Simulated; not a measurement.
# A defect in a wire: zigzag graphene nanoribbon (N = 4, H edges), Al in place of one edge or surface C, part 2 of 5

Wanted: the relaxed defect and the transmission past it, beside the channels of the perfect wire.

DFT PBE, plane waves, PAW; relaxation of a wire's period (the session's first sound run).

So far. Step 2 (Relaxing the period): The cell's length comes to 2.463 Å with an absolute moment of 0.75 μB a cell.

## (3) The wire at its relaxed period

This step: DFT PBE, plane waves, PAW; channels and complex bands of a perfect wire.

At the relaxed period the Bloch states of the perfect wire are found at each energy: those that move forward count the open channels, and those that decay describe how a disturbance dies away inside the wire itself. An energy step of 0.035 eV is under the 0.039 eV that the program asks for its thermal average at 300 K.

Contents of input.yaml:

```yaml
crystal:
  lattice:
    - [16.24, 0.0, 0.0]
    - [0.0, 7.0, 0.0]
    - [0.0, 0.0, 2.4629816007]
  atoms:
    - { symbol: H, position: [0.214197928, 0.5, 0.0] }
    - { symbol: C, position: [0.281445845, 0.5, 0.0], spin: 0.16 }
    - { symbol: C, position: [0.45579989, 0.5, 0.0] }
    - { symbol: C, position: [0.544200086, 0.5, 0.0] }
    - { symbol: C, position: [0.718554163, 0.5, 0.0], spin: -0.16 }
    - { symbol: H, position: [0.78580209, 0.5, 0.0] }
    - { symbol: C, position: [0.323388449, 0.5, 0.5], spin: -0.07 }
    - { symbol: C, position: [0.412357164, 0.5, 0.5], spin: 0.08 }
    - { symbol: C, position: [0.587642825, 0.5, 0.5], spin: -0.08 }
    - { symbol: C, position: [0.676611558, 0.5, 0.5], spin: 0.07 }
magnetization:
  spin_polarized: true
kpoints:
  mp_grid: { grid: [1, 1, 33] }
scf:
  occupations: { method: fermi_dirac, width: 0.05 }
hamiltonian:
  xc: pbe
output:
  transmission:
    e_range: [-1.26, 1.26]
    de: 0.035
    kmesh: [1, 1]
    reduced_basis: true
    leads: [[0, 0]]
basis:
  ecutwfc: "350 eV"
```

On the command line:

```bash
$ dft run input.yaml --threads 8 --pin off --max-ram 16384MiB --backend cpu --events-out ev --progress --plain --runs-dir out
```

Numbers of over 12 decimals in the logs are rounded to 6 here.

The log of the run:

```text
Warning: basis.ecutwfc = 350 eV is below the records' recommended 420 eV, and the density's cutoff is lower with it unless basis.ecutrho_ratio is high enough to keep the records' density cutoff: compare with a run at a higher cutoff
[...]
Crystal: 10 atoms, lattice volume = 279.992 Å³
Basis set: ecut = 350 eV, 4159 PW (Γ)
Bands: 28, of which v1, the nominal top of the filled ones, is band 17 counted from 1 (16 counted from 0)
Symmetry: 4 space group operations
[...]
k-points: 17 of 33
[...]
Starting moments: Σ|m| = 0.62 μB on 6 of 10 sites
[...]
SCF iter   1: F=—  HF=-2044.288825 eV  |F-HF|=—  |Δ(HF+E_count)|=         —  Δρ=3.56e-2 (↑3.56e-2 ↓3.56e-2)  dr2=1.43e1  dr2_m=1.08e-2  M=-0.000 μB ∫|m|=0.387 μB  β_m=0.30  ethr=3.10e-3  ⟨swp⟩=6.8  Hψ=5012  notcnv=0  defer=53
[...]
SCF iter   2: F=—  HF=-2040.648238 eV  |F-HF|=—  |Δ(HF+E_count)|=    3.64e0  Δρ=2.27e-2 (↑2.27e-2 ↓2.27e-2)  dr2=5.34e0  dr2_m=8.25e-3  M=0.000 μB ∫|m|=0.436 μB  β_m=0.30  ethr=3.10e-3  ⟨swp⟩=3.0  Hψ=2142  notcnv=0  defer=154
spin-set hold released at iteration 2 (site moments show no strong build): the magnetisation degrees of freedom join the quasi-Newton model from the next iteration; the mixer history was kept
SCF iter   3: F=—  HF=-2038.667234 eV  |F-HF|=—  |Δ(HF+E_count)|=    1.98e0  Δρ=5.56e-3 (↑5.56e-3 ↓5.56e-3)  dr2=1.87e-1  dr2_m=5.37e-3  M=0.000 μB ∫|m|=0.470 μB  β_m=0.30  ethr=3.10e-3  ⟨swp⟩=4.0  Hψ=2294  notcnv=0  defer=164
[...]
SCF iter  16: F=-2038.644452 eV  HF=-2038.644452 eV  |F-HF|=1.47e-9  |Δ(HF+E_count)|=   1.15e-9  Δρ=3.90e-7 (↑3.72e-7 ↓3.90e-7)  dr2=1.94e-9  dr2_m=1.27e-10  M=0.000 μB ∫|m|=0.750 μB  ethr=2.02e-11  ⟨swp⟩=4.2  Hψ=2661  notcnv=0
SCF 1 converged in 16 iterations: F = -2038.644452 eV  dr2 = 1.94e-9
[...]
transmission: 4 of 8 steps passed
transmission: 8 of 8 steps passed
Second SCF, for the conductance: iteration 1, dr2 2.099e-7 eV
Second SCF, for the conductance: iteration 2, dr2 1.579e-8 eV
Second SCF, for the conductance: iteration 3, dr2 5.475e-7 eV
Second SCF, for the conductance: iteration 4, dr2 8.171e-9 eV
Second SCF, for the conductance: iteration 5, dr2 3.760e-8 eV
Second SCF, for the conductance: iteration 6, dr2 1.321e-8 eV
Second SCF, for the conductance: iteration 7, dr2 3.286e-10 eV
Second SCF, for the conductance: iteration 8, dr2 1.085e-10 eV
transmission: 4 of 8 steps passed
transmission: 8 of 8 steps passed
SCF converged after 16 iterations
Magnetization: 0.0000 μB (17.0000 up, 17.0000 down)
Absolute magnetization: 0.7505 μB (∫|ρ↑−ρ↓|, with the PAW one-centre terms)
[...]
Per-site moments (μB) at R_I (Å): [(-0.00200161, 0.450494), (0.051434, 0.450494), (-0.015936, 0.585447), (0.015936, 0.585447), (-0.051433, 0.450494), (0.00200161, 0.450494), (-0.022504, 0.580517), (0.027400, 0.585447), (-0.027400, 0.585447), (0.022503, 0.580517)]
Free energy (F): -2038.644452 eV
[...]
Internal energy: -2038.643706 eV  (E = F + TS)
E sigma→0 (E₀):  -2038.644079 eV
Entropy (-TS):   -0.000746 eV (-0.075 meV/atom)
Fermi energy:    -1.085223 eV
[...]
--- Band table (eV; the first three rows and the last of 34) ---
  k-point 0 ↑: bands = [... 13 lower, -5.4891, -4.5133, -4.4426, -4.2152, 1.6490, 1.7724, 2.2568, 2.3538, ... 7 higher]
  k-point 1 ↑: bands = [... 13 lower, -5.5600, -4.5788, -4.4609, -4.1953, 1.6466, 1.7925, 2.2781, 2.3742, ... 7 higher]
  k-point 2 ↑: bands = [... 13 lower, -5.7653, -4.7681, -4.5186, -4.1370, 1.6368, 1.8524, 2.3422, 2.4351, ... 7 higher]
  k-point 16 ↓: bands = [... 13 lower, -3.6912, -3.3173, -3.2661, -1.4803, -0.7911, 1.0113, 1.1662, 1.6991, ... 7 higher]
--- Transmission ---
  basis      : 825 plane waves across, 4 finite elements along
  points     : 1, standing for a mesh of 1 x 1
  filling    : by a second SCF (8 iterations) under fermi_dirac of width 0.025852 eV on a mesh of 1 x 1 x 72, whose Fermi level is -1.077084 eV
  energies   : 73 from -1.260000 to 1.260000 eV about the Fermi level, 0.035000 eV apart; the leads are filled to 0.000000 eV, and channels, transmission and decay are at 0.000000 eV
  crystal 0  : H2C8, at the sites [0, 0], period 2.4630 Å: whole cells are its period
    offset         : up to 0.0000 Å between an atom of the period and one for which it stands
    filled         : 8.5 meV over the level at which it is neutral
    channels       : 0.000000e0 up, 0.000000e0 down
    conductance    : 7.7958e9 S/m² at 300 K; may be off by some 0.2 % by where its bands' edges are placed, 18.7 % from the distance to neutral
    slowest decay  : 0.0704 /Å at (0.0000, 0.0000)
```

The job ended after 15 min (8 threads of Arm Neoverse V2, shared host; peak memory 7.5 GiB; 1.9 h of CPU time).

In the SCF lines HF is the Harris–Foulkes energy and dr2 the Hartree energy of the density residual, in eV; the loop may stop once dr2 is under the threshold and the program's other checks hold. Hψ counts applications of the Hamiltonian.

Numbers from this step:

- energy at zero smearing: -2038.6441 eV
- absolute moment: 0.7505 μB
- channels at the energy nearest the Fermi level, spin up: 0
- channels at the energy nearest the Fermi level, spin down: 0
- conductance of the lead as this run defines it: 1.14e-4 G₀
- slowest decay in the lead at the energy nearest the Fermi level: 0.0704 Å⁻¹

Open channels of the lead against energy, zero at the Fermi level:

| energy (eV) | spin up | spin down |
| --- | --- | --- |
| -1.26 | 1 | 1 |
| -1.19 | 1 | 1 |
| -1.08 | 1 | 1 |
| -1.01 | 1 | 1 |
| -0.91 | 1 | 1 |
| -0.84 | 1 | 1 |
| -0.73 | 1 | 1 |
| -0.67 | 1 | 1 |
| -0.56 | 1 | 1 |
| -0.49 | 1 | 1 |
| -0.39 | 2 | 2 |
| -0.32 | 2 | 2 |
| -0.21 | 0 | 0 |
| -0.14 | 0 | 0 |
| -0.04 | 0 | 0 |
| 0.00 | 0 | 0 |
| 0.04 | 0 | 0 |
| 0.14 | 0 | 0 |
| 0.21 | 0 | 0 |
| 0.32 | 1 | 1 |
| 0.39 | 1 | 1 |
| 0.49 | 1 | 1 |
| 0.56 | 1 | 1 |
| 0.67 | 1 | 1 |
| 0.73 | 1 | 1 |
| 0.84 | 1 | 1 |
| 0.91 | 1 | 1 |
| 1.01 | 1 | 1 |
| 1.08 | 1 | 1 |
| 1.19 | 1 | 1 |
| 1.26 | 1 | 1 |

Spin up; the slowest values at each energy, most degenerate partners merged, listed up to 1.5 1/Å. The Im kz of the slowest decaying states by energy, zero at the Fermi level:

| energy (eV) | decay 1 (Å⁻¹) | decay 2 (Å⁻¹) | decay 3 (Å⁻¹) | decay 4 (Å⁻¹) |
| --- | --- | --- | --- | --- |
| -1.26 | 0.130 | 0.161 | 0.383 | 0.433 |
| -1.16 | 0.135 | 0.162 | 0.390 | 0.437 |
| -1.05 | 0.139 | 0.161 | 0.396 | 0.440 |
| -0.94 | 0.140 | 0.158 | 0.401 | 0.443 |
| -0.84 | 0.139 | 0.153 | 0.407 | 0.447 |
| -0.77 | 0.138 | 0.149 | 0.410 | 0.449 |
| -0.67 | 0.133 | 0.138 | 0.415 | 0.451 |
| -0.56 | 0.120 | 0.125 | 0.420 | 0.454 |
| -0.46 | 0.0748 | 0.113 | 0.424 | 0.457 |
| -0.35 | 0.117 | 0.428 | 0.459 | 0.476 |
| -0.24 | 0.0256 | 0.130 | 0.432 | 0.461 |
| -0.14 | 0.0587 | 0.134 | 0.436 | 0.463 |
| -0.04 | 0.0691 | 0.134 | 0.440 | 0.465 |
| 0.00 | 0.0704 | 0.132 | 0.441 | 0.466 |
| 0.04 | 0.0708 | 0.130 | 0.442 | 0.466 |
| 0.14 | 0.0662 | 0.119 | 0.445 | 0.468 |
| 0.24 | 0.0438 | 0.0863 | 0.448 | 0.469 |
| 0.35 | 0.0886 | 0.110 | 0.451 | 0.471 |
| 0.46 | 0.111 | 0.134 | 0.453 | 0.472 |
| 0.56 | 0.122 | 0.145 | 0.456 | 0.473 |
| 0.67 | 0.129 | 0.151 | 0.458 | 0.474 |
| 0.77 | 0.132 | 0.155 | 0.460 | 0.474 |
| 0.84 | 0.133 | 0.156 | 0.461 | 0.474 |
| 0.94 | 0.133 | 0.156 | 0.463 | 0.475 |
| 1.05 | 0.130 | 0.155 | 0.464 | 0.475 |
| 1.16 | 0.126 | 0.152 | 0.466 | 0.475 |
| 1.26 | 0.120 | 0.147 | 0.467 | 0.474 |

Spin down; the slowest values at each energy, most degenerate partners merged, listed up to 1.5 1/Å. Table of Im kz of the slowest decaying states by energy, zero at the Fermi level:

| energy (eV) | decay 1 (Å⁻¹) | decay 2 (Å⁻¹) | decay 3 (Å⁻¹) | decay 4 (Å⁻¹) |
| --- | --- | --- | --- | --- |
| -1.190 | 0.134 | 0.162 | 0.388 | 0.435 |
| -1.015 | 0.139 | 0.160 | 0.398 | 0.441 |
| -0.805 | 0.139 | 0.151 | 0.408 | 0.448 |
| -0.595 | 0.127 | 0.128 | 0.418 | 0.453 |
| -0.385 | 0.111 | 0.427 | 0.458 | 0.476 |
| -0.210 | 0.0424 | 0.132 | 0.434 | 0.462 |
| 0.000 | 0.0704 | 0.132 | 0.441 | 0.466 |
| 0.210 | 0.0555 | 0.103 | 0.447 | 0.469 |
| 0.385 | 0.0985 | 0.121 | 0.452 | 0.471 |
| 0.595 | 0.125 | 0.147 | 0.456 | 0.473 |
| 0.805 | 0.133 | 0.156 | 0.461 | 0.474 |
| 1.015 | 0.131 | 0.155 | 0.464 | 0.475 |
| 1.190 | 0.124 | 0.150 | 0.466 | 0.475 |

By hand: the program gives 7.7958 × 10^9 S/m² over the cell's cross-section of 113.68 Å² = 1.137 × 10^-18 m², so one cell conducts 8.862 × 10^-9 S. Divided by G0 = 2e²/h = 7.748 × 10^-5 S this is 1.1e-4 G0, a resistance of 1.1e5 kΩ.

At the computed energy nearest the Fermi level there are 0 spin-up and 0 spin-down channels, and the thermal average gives 1.1e-4 G₀.

(Part 2 of 5 ends here.)

[Logs are printed without paths, hosts, clocks, repeated set-up lines and the standing remarks that a program may print on its own settings, such as how far it seeks lower states.]

[Hosts, paths, dates, database ids (printed as entryN), source tags and the programs' standing remarks are cut or masked in the printed files.]
